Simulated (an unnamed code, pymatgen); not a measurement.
# From a powder pattern to the unit cell

The list is the powder pattern of one crystalline phase, taken with Cu Kα (mean) X-rays, λ = 1.54184 Å. Its formula is Ca2MnS4. Its calculated density is 3.09 g/cm³.

The pattern is calculated, not measured: kinematic powder X-ray diffraction, neutral independent atoms without anomalous dispersion, Lorentz-polarisation factor of an unpolarised beam without monochromator (pymatgen; isotropic B of 0.37 Å² (Mn), 0.31 Å² (Ca) and 0.39 Å² (S)). Listed are lines of intensity 2 or more between 0° and 70°.

| 2θ (°) | I |
| --- | --- |
| 12.622 | 77.6 |
| 20.768 | 21.5 |
| 27.540 | 31.6 |
| 28.100 | 76.5 |
| 30.912 | 20.9 |
| 37.812 | 45.8 |
| 38.237 | 45.7 |
| 38.510 | 41.0 |
| 40.160 | 100.0 |
| 42.261 | 12.5 |
| 45.631 | 4.3 |
| 48.346 | 14.8 |
| 49.387 | 11.9 |
| 52.169 | 6.6 |
| 56.339 | 24.8 |
| 56.855 | 45.2 |
| 58.096 | 29.3 |
| 59.713 | 3.9 |
| 65.469 | 2.2 |
| 65.756 | 10.4 |
| 67.265 | 3.2 |
| 67.815 | 10.8 |

Q: What are the crystal system, the lattice parameters and the possible space groups?

A cell with tetragonal axes accounts for every line: 1/d² = (h² + k²)/a² + l²/c². Least squares over the listed lines gives 1/a² = 0.049584 and 1/c² = 0.005083 Å⁻².

```
2θ (°)  1/d² obs  hkl  1/d² calc
12.622   0.02033  002    0.02033
20.768   0.05466  101    0.05467
27.540   0.09533  103    0.09533
28.100   0.09917  110    0.09917
30.912   0.11950  112    0.11950
37.812   0.17665  105    0.17665
38.237   0.18049  114    0.18049
38.510   0.18298  006    0.18298
40.160   0.19834  200    0.19834
42.261   0.21866  202    0.21867
45.631   0.25300  211    0.25300
48.346   0.28215  116    0.28215
49.387   0.29366  213    0.29366
52.169   0.32530  008    0.32530
56.339   0.37499  215    0.37499
56.855   0.38131  206    0.38132
58.096   0.39668  220    0.39667
59.713   0.41701  222    0.41700
65.469   0.49200  303    0.49200
65.756   0.49584  310    0.49584
67.265   0.51616  312    0.51617
67.815   0.52363  208    0.52363
```

Cell: a = 4.4909 Å, c = 14.0265 Å; volume 282.9 Å³.

All indices obey h+k+l=2n, so the lattice is body-centred (I). The space group sets no further condition on zones or rows. Absences alone leave I4, I-4, I4/m, I422, I4mm, I-4m2, I-42m and I4/mmm; intensities must choose among them.

Z = ρV/(1.6605 M) = 3.09 × 282.9/(1.6605 × 263.35) = 2.00, so Z = 2.

The pattern was computed from this structure, Ca₂MnS₄, I4/mmm (no. 139):

| site | atom | x | y | z |
| --- | --- | --- | --- | --- |
| 2a | Mn | 0 | 0 | 0 |
| 4e | Ca | 1/2 | 1/2 | 0.1392 |
| 4e | S | 1/2 | 1/2 | 0.3327 |
| 4c | S | 0 | 1/2 | 0 |

A made-up structure: cell and coordinates come from a PBEsol relaxation of a made-up starting structure.

Measured cost of the runs behind these results (Ca2MnS4), all on 4 threads of Arm Neoverse V1, shared host:

| program | run | level | atoms | k-mesh | cutoff | wall time |
| --- | --- | --- | --- | --- | --- | --- |
| pymatgen | X-ray powder pattern | – | – | – | – | 1.3 s |
| unnamed code | cell relaxation | PBEsol, spin-polarised | 7 | 8×8×8 | 420 eV | 72 s |

[Logs are printed without paths, hosts, clocks, repeated set-up lines and the standing remarks that a program may print on its own settings, such as how far it seeks lower states.]

[A formula made up here can match a known compound.]
